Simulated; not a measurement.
## Simulated STM of Cu(100)-c(2x2)-Ge, bridge site

Wanted: filled- and empty-state images of Cu(100)-c(2x2)-Ge, bridge site.

Calculated with an electronic-structure code; plane-wave DFT, PBE-D3(BJ), built-in PAW, in the first sound run; inputs show where later runs differ.

### Step 1. Starting point

The cell holds 9 atoms: 8 Cu and 1 Ge. Cell: a = 3.610 Å, b = 3.610 Å, c = 24.646 Å, α = 90.0°, β = 90.0°, γ = 90.0°. Vacuum lies along c.

### Step 2. Relaxing the slab

The structure is relaxed first, because levels and dipoles at a surface follow the positions of the outer atoms.

The input, input.yaml:

```yaml
crystal:
  lattice:
    - [3.61, 0.0, 0.0]
    - [0.0, 3.61, 0.0]
    - [0.0, 0.0, 24.6455612522]
  atoms:
    - { symbol: Cu, position: [0.0, 0.5, 0.3448896908] }
    - { symbol: Cu, position: [0.5, 0.0, 0.3448896908] }
    - { symbol: Cu, position: [0.0, 0.0, 0.418128031] }
    - { symbol: Cu, position: [0.5, 0.5, 0.418128031] }
    - { symbol: Cu, position: [0.0, 0.5, 0.4913663713] }
    - { symbol: Cu, position: [0.5, 0.0, 0.4913663713] }
    - { symbol: Cu, position: [0.0, 0.0, 0.5646047115] }
    - { symbol: Cu, position: [0.5, 0.5, 0.5646047115] }
    - { symbol: Ge, position: [0.25, 0.75, 0.6551103092] }
kpoints:
  mp_grid: { grid: [8, 8, 1] }
hamiltonian:
  xc: pbe
  dispersion: d3bj
scf:
  occupations: { method: fermi_dirac, width: 0.1 }
  convergence: { dr2_threshold: 1.0e-08 }
efield:
  axis: 3
  dipole_correction: true
  ramp_position: 0.97
  ramp_width: 0.06
relax:
  f_tol: 0.015
  max_steps: 90
  constraints: [{ sites: [0, 1, 2, 3] }]
output:
  write_potential: true
  write_density: true
  volumetric_format: npy
```

Command:

```sh
$ dft run input.yaml --threads 4 --pin off --max-ram 6144MiB --backend cpu --events-out ev --progress --plain --runs-dir out
```

Numbers of over 12 decimals in the logs are rounded to 6 here.

The log of the run:

```text
Engine: dft, aarch64-unknown-linux-gnu
Pseudopotentials: kind: paw
Pseudopotential: Cu, paw, valence charge 19, recommended cutoff 420 eV (normal), Cu.paw
Pseudopotential: Ge, paw, valence charge 14, recommended cutoff 420 eV (normal), Ge.paw
Functional definition: PBE
  parameter kappa = 0.804
  parameter beta = 0.066725
  exchange = pbe_x(kappa = kappa, mu = beta*pi^2/3)
  correlation = pbe_c(beta = beta)
Crystal: 9 atoms, lattice volume = 321.183 Å³
Basis set: ecut = 420 eV, 6283 PW (Γ), exchange–correlation on 50×50×360 points (8 copies of the dense FFT grid, shifted against one another)
Bands: 100, of which v1, the nominal top of the filled ones, is band 83 counted from 1 (82 counted from 0)
Symmetry: 4 space group operations
Space group: Cmm2 (ITA 35), of the structure as read, at distance tolerance 6.8e-5 Å
k-points: 21 of 64
Non-local potential: Cu, projectors of the file, l = 0: 3, l = 1: 2, l = 2: 3, l = 3: 1
Non-local potential: Ge, projectors of the file, l = 0: 2, l = 1: 2, l = 2: 3, l = 3: 1
PAW form: soft (Blöchl's): semilocal exchange-correlation on the pseudo side does not see the compensation charge
PAW one-centre angular grid: Cu, 590 points (default); XC on 64 Gauss nodes
PAW one-centre angular grid: Ge, 590 points (default); XC on 64 Gauss nodes
Initial density: superposition of atomic densities (neutral atoms: chi_scale 0, normalization atom), corrected by the library's trained network
Initial wavefunctions: pseudopotential atomic-orbital guess
Functional: x = pbe(κ = 0.804, μ = 0.219515), c = pbe(β = 0.066725)
SCF iter   1: F=—  HF=-57297.500723 eV  |F-HF|=—  |Δ(HF+E_count)|=         —  Δρ=1.74e-3  dr2=2.51e-2  ethr=1.77e-3  p=-0.007 e·Å  D=-4.07e-3 V/Å  ΔV_dip=0.10 eV  dr2_dipole=1.69e-3  V_vac-E_F(+/−)=4.53/4.43 eV  ⟨swp⟩=7.4  Hψ=8718  notcnv=0  defer=79
efield: sawtooth ramp at fractional position 0.9700 (set: `efield.ramp_position`, or a place that a band, a saddle search or an elastic batch's reference lends), width 0.0600; the density the first Hamiltonian is built on has a dipole p = -0.007 e·Å; the dipole correction subtracts the counter field D = -4.07e-3 V/Å, which shifts the + side's vacuum level by +0.10 eV against the − side's; the planar-averaged density in the ramp window peaks in size at 2.9e-5 e/Å³
preconditioner: auto → LDOS  [metal: Δε(μ)=0.028 eV  Ē_g=9.859 eV  σ=0.100 eV  W_gap=0.07  n_scr=70 (ndim 8)  ℏωp=20.9 eV  f_vac=0.580  D(μ)=4.29/eV (n_scr^D=12)  β→1.0]
SCF iter   2: F=—  HF=-57297.511412 eV  |F-HF|=—  |Δ(HF+E_count)|=   1.07e-2  Δρ=2.41e-3  dr2=1.36e-2  ethr=1.51e-5  p=0.002 e·Å  D=8.56e-4 V/Å  ΔV_dip=-0.02 eV  dr2_dipole=1.22e-4  V_vac-E_F(+/−)=4.49/4.52 eV  ⟨swp⟩=2.8  Hψ=4481  notcnv=0  defer=118
SCF iter   3: F=—  HF=-57297.511150 eV  |F-HF|=—  |Δ(HF+E_count)|=   2.62e-4  Δρ=2.17e-3  dr2=8.64e-3  ethr=8.18e-6  p=0.001 e·Å  D=5.41e-4 V/Å  ΔV_dip=-0.01 eV  dr2_dipole=3.93e-4  V_vac-E_F(+/−)=4.50/4.51 eV  ⟨swp⟩=2.0  Hψ=3831  notcnv=0  defer=118
SCF iter   4: F=—  HF=-57297.509284 eV  |F-HF|=—  |Δ(HF+E_count)|=   1.87e-3  Δρ=4.20e-4  dr2=7.09e-4  ethr=5.21e-6  p=0.001 e·Å  D=8.44e-4 V/Å  ΔV_dip=-0.02 eV  dr2_dipole=2.25e-5  V_vac-E_F(+/−)=4.49/4.51 eV  ⟨swp⟩=2.0  Hψ=2828  notcnv=0  defer=118
SCF iter   5: F=—  HF=-57297.509189 eV  |F-HF|=—  |Δ(HF+E_count)|=   9.53e-5  Δρ=3.32e-4  dr2=2.70e-4  ethr=4.27e-7  p=0.002 e·Å  D=1.37e-3 V/Å  ΔV_dip=-0.03 eV  dr2_dipole=1.74e-6  V_vac-E_F(+/−)=4.49/4.53 eV  ⟨swp⟩=2.1  Hψ=3118  notcnv=0  defer=118
SCF iter   6: F=—  HF=-57297.509146 eV  |F-HF|=—  |Δ(HF+E_count)|=   4.31e-5  Δρ=7.47e-5  dr2=3.64e-5  ethr=1.62e-7  p=0.003 e·Å  D=1.48e-3 V/Å  ΔV_dip=-0.04 eV  dr2_dipole=3.77e-7  V_vac-E_F(+/−)=4.49/4.53 eV  ⟨swp⟩=2.0  Hψ=2857  notcnv=0  defer=118
SCF iter   7: F=—  HF=-57297.509149 eV  |F-HF|=—  |Δ(HF+E_count)|=   2.69e-6  Δρ=4.16e-5  dr2=8.07e-6  ethr=2.19e-8  p=0.003 e·Å  D=1.52e-3 V/Å  ΔV_dip=-0.04 eV  dr2_dipole=8.26e-9  V_vac-E_F(+/−)=4.50/4.53 eV  ⟨swp⟩=2.0  Hψ=2888  notcnv=0  defer=118
SCF iter   8: F=—  HF=-57297.508792 eV  |F-HF|=—  |Δ(HF+E_count)|=   3.57e-4  Δρ=3.61e-5  dr2=2.78e-6  ethr=4.86e-9  p=0.003 e·Å  D=1.55e-3 V/Å  ΔV_dip=-0.04 eV  dr2_dipole=9.18e-10  V_vac-E_F(+/−)=4.50/4.54 eV  ⟨swp⟩=2.0  Hψ=3018  notcnv=0  defer=117
SCF iter   9: F=—  HF=-57297.508792 eV  |F-HF|=—  |Δ(HF+E_count)|=   1.44e-7  Δρ=9.70e-6  dr2=5.25e-7  ethr=1.67e-9  p=0.003 e·Å  D=1.56e-3 V/Å  ΔV_dip=-0.04 eV  dr2_dipole=7.50e-8  V_vac-E_F(+/−)=4.50/4.54 eV  ⟨swp⟩=2.0  Hψ=2883  notcnv=0  defer=117
SCF iter  10: F=—  HF=-57297.508792 eV  |F-HF|=—  |Δ(HF+E_count)|=   2.74e-7  Δρ=8.83e-6  dr2=2.81e-7  ethr=3.16e-10  p=0.003 e·Å  D=1.56e-3 V/Å  ΔV_dip=-0.04 eV  dr2_dipole=3.45e-8  V_vac-E_F(+/−)=4.50/4.54 eV  ⟨swp⟩=2.0  Hψ=2994  notcnv=0  defer=117
SCF iter  11: F=—  HF=-57297.508792 eV  |F-HF|=—  |Δ(HF+E_count)|=   4.13e-8  Δρ=3.48e-6  dr2=4.80e-8  ethr=1.69e-10  p=0.003 e·Å  D=1.56e-3 V/Å  ΔV_dip=-0.04 eV  dr2_dipole=4.50e-9  V_vac-E_F(+/−)=4.50/4.54 eV  ⟨swp⟩=2.0  Hψ=2557  notcnv=0  defer=117
SCF iter  12: F=-57297.508792 eV  HF=-57297.508792 eV  |F-HF|=6.06e-8  |Δ(HF+E_count)|=   9.87e-8  Δρ=9.15e-7  dr2=2.37e-9  ethr=6.02e-12  p=0.003 e·Å  D=1.56e-3 V/Å  ΔV_dip=-0.04 eV  dr2_dipole=1.35e-11  V_vac-E_F(+/−)=4.50/4.54 eV  ⟨swp⟩=7.1  Hψ=14023  notcnv=0
SCF 1 converged in 12 iterations: F = -57297.508792 eV  dr2 = 2.37e-9
  greatest PAW one-centre occupation: 1.000 electrons in one spin orbital (limit 2), on the Cu atom at site 1 (counted from 0), in its partial waves of l = 0
relax step   1: F+E_penalty+E_count = -57297.50879244 eV  Δ(F+E_penalty+E_count) = +0.000e0 eV  max|allowed force component| = 1.150e0 eV/Å  Δτ_max = 0.0000 Å  (12 SCF iters, accepted)
Initial density: handed on by an earlier stage of this run
Initial wavefunctions: those handed on with the density
iter 1 solved again at ethr=4.74e-5 eV; its pass at ethr=3.10e-3 eV (dr2=7.86e-2 eV) is discarded
SCF iter   1: F=—  HF=-57297.663463 eV  |F-HF|=—  |Δ(HF+E_count)|=         —  Δρ=4.42e-3  dr2=8.41e-2  ethr=4.74e-5  p=0.003 e·Å  D=1.56e-3 V/Å  ΔV_dip=-0.04 eV  dr2_dipole=1.41e-2  V_vac-E_F(+/−)=4.50/4.54 eV  ⟨swp⟩=2.0  Hψ=7913  notcnv=0  defer=118
[...]
SCF iter  11: F=—  HF=-57297.667707 eV  |F-HF|=—  |Δ(HF+E_count)|=   5.84e-8  Δρ=2.00e-6  dr2=1.20e-8  ethr=6.02e-12  p=-0.004 e·Å  D=-2.52e-3 V/Å  ΔV_dip=0.06 eV  dr2_dipole=8.18e-10  V_vac-E_F(+/−)=4.59/4.53 eV  ⟨swp⟩=9.2  Hψ=13868  notcnv=0
SCF iter  12: F=-57297.667707 eV  HF=-57297.667707 eV  |F-HF|=1.40e-8  |Δ(HF+E_count)|=   3.95e-8  Δρ=6.11e-7  dr2=1.36e-9  ethr=6.02e-12  p=-0.004 e·Å  D=-2.52e-3 V/Å  ΔV_dip=0.06 eV  dr2_dipole=3.05e-12  V_vac-E_F(+/−)=4.59/4.53 eV  ⟨swp⟩=8.2  Hψ=12408  notcnv=0
SCF 3 converged in 12 iterations: F = -57297.667707 eV  dr2 = 1.36e-9
relax step   3: F+E_penalty+E_count = -57297.66770693 eV  Δ(F+E_penalty+E_count) = -1.618e-2 eV  max|allowed force component| = 7.736e-2 eV/Å  Δτ_max = 0.0923 Å  (12 SCF iters, accepted)
[...]
relax step   4: F+E_penalty+E_count = -57297.66932843 eV  Δ(F+E_penalty+E_count) = -1.622e-3 eV  max|allowed force component| = 1.997e-2 eV/Å  Δτ_max = 0.0141 Å  (9 SCF iters, accepted)
SCF iter   1: F=—  HF=-57297.669824 eV  |F-HF|=—  |Δ(HF+E_count)|=         —  Δρ=2.24e-4  dr2=7.17e-5  ethr=4.48e-7  p=-0.004 e·Å  D=-2.27e-3 V/Å  ΔV_dip=0.06 eV  dr2_dipole=4.95e-7  V_vac-E_F(+/−)=4.59/4.53 eV  ⟨swp⟩=2.9  Hψ=3860  notcnv=0  defer=121
efield: sawtooth ramp at fractional position 0.9700 (set: `efield.ramp_position`, or a place that a band, a saddle search or an elastic batch's reference lends), width 0.0600; the density the first Hamiltonian is built on has a dipole p = -0.004 e·Å; the dipole correction subtracts the counter field D = -2.27e-3 V/Å, which shifts the + side's vacuum level by +0.06 eV against the − side's; the planar-averaged density in the ramp window peaks in size at 2.3e-5 e/Å³
preconditioner: auto → LDOS  [metal: Δε(μ)=0.021 eV  Ē_g=10.061 eV  σ=0.100 eV  W_gap=0.05  n_scr=70 (ndim 8)  ℏωp=20.9 eV  f_vac=0.592  D(μ)=4.10/eV (n_scr^D=10)  β→1.0]
SCF iter   2: F=—  HF=-57297.669800 eV  |F-HF|=—  |Δ(HF+E_count)|=   2.42e-5  Δρ=9.00e-5  dr2=2.10e-5  ethr=4.32e-8  p=-0.004 e·Å  D=-2.23e-3 V/Å  ΔV_dip=0.06 eV  dr2_dipole=3.45e-7  V_vac-E_F(+/−)=4.59/4.53 eV  ⟨swp⟩=2.3  Hψ=4093  notcnv=0  defer=120
SCF iter   3: F=—  HF=-57297.669817 eV  |F-HF|=—  |Δ(HF+E_count)|=   1.75e-5  Δρ=1.12e-4  dr2=2.37e-5  ethr=1.27e-8  p=-0.004 e·Å  D=-2.22e-3 V/Å  ΔV_dip=0.05 eV  dr2_dipole=6.56e-10  V_vac-E_F(+/−)=4.59/4.53 eV  ⟨swp⟩=3.0  Hψ=3865  notcnv=0  defer=120
SCF iter   4: F=—  HF=-57297.669798 eV  |F-HF|=—  |Δ(HF+E_count)|=   1.91e-5  Δρ=2.96e-5  dr2=2.09e-6  ethr=1.27e-8  p=-0.004 e·Å  D=-2.22e-3 V/Å  ΔV_dip=0.05 eV  dr2_dipole=4.60e-8  V_vac-E_F(+/−)=4.59/4.53 eV  ⟨swp⟩=2.0  Hψ=2771  notcnv=0  defer=120
SCF iter   5: F=—  HF=-57297.669438 eV  |F-HF|=—  |Δ(HF+E_count)|=   3.60e-4  Δρ=1.62e-5  dr2=5.86e-7  ethr=1.26e-9  p=-0.004 e·Å  D=-2.21e-3 V/Å  ΔV_dip=0.05 eV  dr2_dipole=2.41e-8  V_vac-E_F(+/−)=4.59/4.53 eV  ⟨swp⟩=2.0  Hψ=2959  notcnv=0  defer=120
SCF iter   6: F=—  HF=-57297.669438 eV  |F-HF|=—  |Δ(HF+E_count)|=   8.74e-8  Δρ=3.59e-6  dr2=6.98e-8  ethr=3.53e-10  p=-0.004 e·Å  D=-2.21e-3 V/Å  ΔV_dip=0.05 eV  dr2_dipole=1.64e-8  V_vac-E_F(+/−)=4.59/4.53 eV  ⟨swp⟩=2.0  Hψ=2809  notcnv=0  defer=120
SCF iter   7: F=—  HF=-57297.669438 eV  |F-HF|=—  |Δ(HF+E_count)|=   6.22e-8  Δρ=2.80e-6  dr2=2.16e-8  ethr=4.21e-11  p=-0.004 e·Å  D=-2.21e-3 V/Å  ΔV_dip=0.05 eV  dr2_dipole=3.36e-9  V_vac-E_F(+/−)=4.59/4.53 eV  ⟨swp⟩=2.0  Hψ=3616  notcnv=0  defer=120
SCF iter   8: F=-57297.669438 eV  HF=-57297.669438 eV  |F-HF|=2.21e-9  |Δ(HF+E_count)|=   4.05e-9  Δρ=1.21e-6  dr2=4.45e-9  ethr=6.02e-12  p=-0.004 e·Å  D=-2.21e-3 V/Å  ΔV_dip=0.05 eV  dr2_dipole=6.17e-10  V_vac-E_F(+/−)=4.59/4.53 eV  ⟨swp⟩=9.0  Hψ=12938  notcnv=0
SCF 5 converged in 8 iterations: F = -57297.669438 eV  dr2 = 4.45e-9
relax step   5: F+E_penalty+E_count = -57297.66943844 eV  Δ(F+E_penalty+E_count) = -1.100e-4 eV  max|allowed force component| = 3.296e-4 eV/Å  Δτ_max = 0.0032 Å  (8 SCF iters, accepted)
NSCF: frozen V_eff on 21 k-points
the band table was solved once a step of the walk had ended and its energy, with any forces and stress, was formed, with the checks that follow a solve (10732 applications of the Hamiltonian). They found nothing against the state; the energy, forces and stress were not computed again (output.eigenvalues in the input reference)
WARN: The output density's exchange-correlation potential varies sharply where the density is thin. Do not read a vacuum level from v_tot or v_xc, or from such a field of the output density. On a cell that repeats whose density bears no net charge and no dipole along the vacuum's axis use v_es (v_loc + v_h of the components); under efield.dipole_correction with no amplitude use v_es + v_field, which holds any externa [...]
SCF converged after 8 iterations
Free energy (F): -57297.669438 eV
Harris-Foulkes:  -57297.669438 eV  (|F-HF|=2.21e-9)
Internal energy: -57297.541239 eV  (E = F + TS)
E sigma→0 (E₀):  -57297.605339 eV
Entropy (-TS):   -0.128199 eV (-14.244 meV/atom)
Fermi energy:    2.686815 eV
Dipole field:    D = -0.002183 V/Å  (p = -0.003875 e·Å, saw-weighted, corrected)
Work function:   Φ+ = 4.5861 eV   Φ− = 4.5323 eV
Levels:          The Fermi level and band energies are counted from a zero that moves with the ramp; work functions are not
--- Per-component energies (eV) ---
  E_band       = -5239.448265
  E_kinetic    = 2505.865750
  E_local      = -393479.935764  (includes V_loc(G=0)·N_el)
  E_nonlocal   = 3539.382424
  E_hartree    = 193554.400329
  E_xc         = -787.064786
  E_vxc        = -982.128076  (∫ρ·V_xc dr)
  E_paw        = -15324.706210  (= ΣΔE_a)
  E_vpaw       = -3931.172199  (= ΣTr[D̂ρ^β])
  E_aug_tail   = 0.002529  (compensation charges beyond the density's cutoff)
  E_efield     = 0.000004  (sawtooth field / dipole correction)
  E_vefield    = -0.270639  (∫n·V_field dr)
  E_ewald      = 152698.382372
  E_disp       = -3.867886  (pairwise vdW)
  E_smearing   = -0.128199  (= −TS)
  E_closure    = -0.000000  (closes the sum)
  Σ components = -57297.669438   (vs F -57297.669438, Δ=0.00e0)
--- Forces (eV/Å), atoms counted from 1 ---
  atom   1  Cu    -0.00024163    -0.00024163     0.25605433
  atom   2  Cu     0.00024163     0.00024163     0.25605433
  atom   3  Cu    -0.01557187     0.01557187    -0.25612879
  atom   4  Cu     0.01557187    -0.01557187    -0.25612879
  atom   5  Cu    -0.00014785    -0.00014785    -0.00017786
  atom   6  Cu     0.00014785     0.00014785    -0.00017786
  atom   7  Cu     0.00000909    -0.00000909     0.00032961
  atom   8  Cu    -0.00000909     0.00000909     0.00032961
  atom   9  Ge    -0.00000000    -0.00000000    -0.00016698
  max |Σ_I F_I| component: 1.24e-5 eV/Å
--- Band table (eV; the first three rows and the last of 21) ---
  k-point 0: bands = [... 79 lower, 1.1918, 1.5766, 1.8046, 3.3836, 4.7840, 4.8877, 5.2147, 5.6706, ... 13 higher]
  k-point 1: bands = [... 79 lower, 1.1673, 1.4479, 2.0862, 3.3940, 3.8646, 4.4128, 5.2489, 5.5678, ... 13 higher]
  k-point 2: bands = [... 79 lower, 1.2096, 1.3112, 1.7755, 2.6558, 2.8743, 4.3222, 4.6700, 5.7557, ... 13 higher]
  k-point 20: bands = [... 79 lower, 1.7317, 1.9920, 2.0835, 2.1467, 2.3323, 2.3481, 2.6040, 2.6045, ... 13 higher]
--- Relaxed structure (5 steps of the walk, 5 accepted, 0 SCFs on fresh bases) ---
  F+E_penalty+E_count = -57297.66943844 eV   max|allowed force component| = 3.296e-4 eV/Å
  atoms:
    - { symbol: Cu, position: [0.0, 0.5, 0.3448896908] }
    - { symbol: Cu, position: [0.5, 0.0, 0.3448896908] }
    - { symbol: Cu, position: [0.0, 0.0, 0.418128] }
    - { symbol: Cu, position: [0.5, 0.5, 0.418128] }
    - { symbol: Cu, position: [0.00146329, 0.501463, 0.489767] }
    - { symbol: Cu, position: [0.498537, -0.00146329, 0.489767] }
    - { symbol: Cu, position: [-0.00622315, 0.00622315, 0.562154] }
    - { symbol: Cu, position: [0.506223, 0.493777, 0.562154] }
    - { symbol: Ge, position: [0.25, 0.750000, 0.643036] }
```

It took 1.9 min on 4 threads of Arm Neoverse V1, shared host; peak memory 1.2 GiB; 7.3 min of CPU time.

The steps of the relaxation:

```tsv
step	energy less that of the first step (eV)	largest force component (eV/Å)
1	0.0000	1.1497
2	-0.1427	0.3576
3	-0.1589	0.0774
4	-0.1605	0.0200
5	-0.1606	0.0003
```

Forces are held to the 4 operations that the run works with; a distortion that breaks them can't arise in this run.

The atoms that moved most (Å):

```tsv
atom	dx	dy	dz	length
Ge9	0.000	0.000	-0.298	0.298
Cu7	-0.022	0.022	-0.060	0.068
Cu8	0.022	-0.022	-0.060	0.068
Cu5	0.005	0.005	-0.039	0.040
Cu6	-0.005	-0.005	-0.039	0.040
```

This step gave:

```
energy at zero smearing        : -57297.6053 eV
work function, upper face      : 4.586 eV
work function, lower face      : 4.532 eV
dipole along the normal        : -0.003875 e·Å
step between the vacuum levels : 0.05382 eV
```

The relaxation took 5 steps and lowered the energy by 0.16 eV; the largest force on the free atoms ends at 3.3e-4 eV/Å.

The work function of the upper face is 4.59 eV.

(Part 1 of 3 ends here.)

[Logs are printed without paths, hosts, clocks, repeated set-up lines and the standing remarks that a program may print on its own settings, such as how far it seeks lower states.]

[Hosts, paths, dates, database ids (printed as entryN), source tags and the programs' standing remarks are cut or masked in the printed files.]
